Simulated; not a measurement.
Consider Ta wire along [100], 12 atoms a period.

The cell holds 12 atoms: 12 Ta. Cell: a = 13.440 Å, b = 13.440 Å, c = 3.157 Å, α = 90.0°, β = 90.0°, γ = 90.0°. Vacuum lies along a and b. The structure's axis is c.

```xyz
12
Lattice="13.4400 0.0000 0.0000 0.0000 13.4400 0.0000 0.0000 0.0000 3.1569" Properties=species:S:1:pos:R:3
Ta    5.0232    3.5214    0.0000
Ta    5.0613    6.7200    0.0000
Ta    5.0232    9.9186    0.0000
Ta    8.4168    3.5214    0.0000
Ta    8.3787    6.7200    0.0000
Ta    8.4168    9.9186    0.0000
Ta    3.5214    5.0232    1.5785
Ta    3.5214    8.4168    1.5785
Ta    6.7200    5.0613    1.5785
Ta    6.7200    8.3787    1.5785
Ta    9.9186    5.0232    1.5785
Ta    9.9186    8.4168    1.5785
```

Level of theory: DFT PBE, plane waves, PAW; bands of a perfect wire; PAW set soft_1. Settings: cutoff 420 eV, 1×1×26 k-mesh, smearing width 0.05 eV, PAW set soft 1. Spin-orbit coupling is left out.

Predict the electronic bands.

An even count of 156 valence electrons could fill 78 bands, but bands overlap in energy here, so the system is a metal. Of the bands kept, 7 cross the Fermi level on this path.

Electronic bands along the path, in eV, zero at the Fermi level:

```
  point  band 76  band 77  band 78  band 79  band 80  band 81  band 82  band 83
      Γ     0.02     0.12     0.14     0.25     0.37     0.37     0.42     0.46
halfway    -0.77    -0.55    -0.14    -0.14    -0.02     0.02     0.27     0.44
      Z    -0.63     0.05     0.05     0.24     0.24     0.88     0.88     0.96
```

The run (SCF, bands and DOS, PBE, Ta, 12 atoms, k-mesh 1×1×26, cutoff 420 eV) took 65 s on 4 threads of Arm Neoverse V1, shared host.

[Logs are printed without paths, hosts, clocks, repeated set-up lines and the standing remarks that a program may print on its own settings, such as how far it seeks lower states.]

[Hosts, paths, dates, database ids (printed as entryN), source tags and the programs' standing remarks are cut or masked in the printed files.]
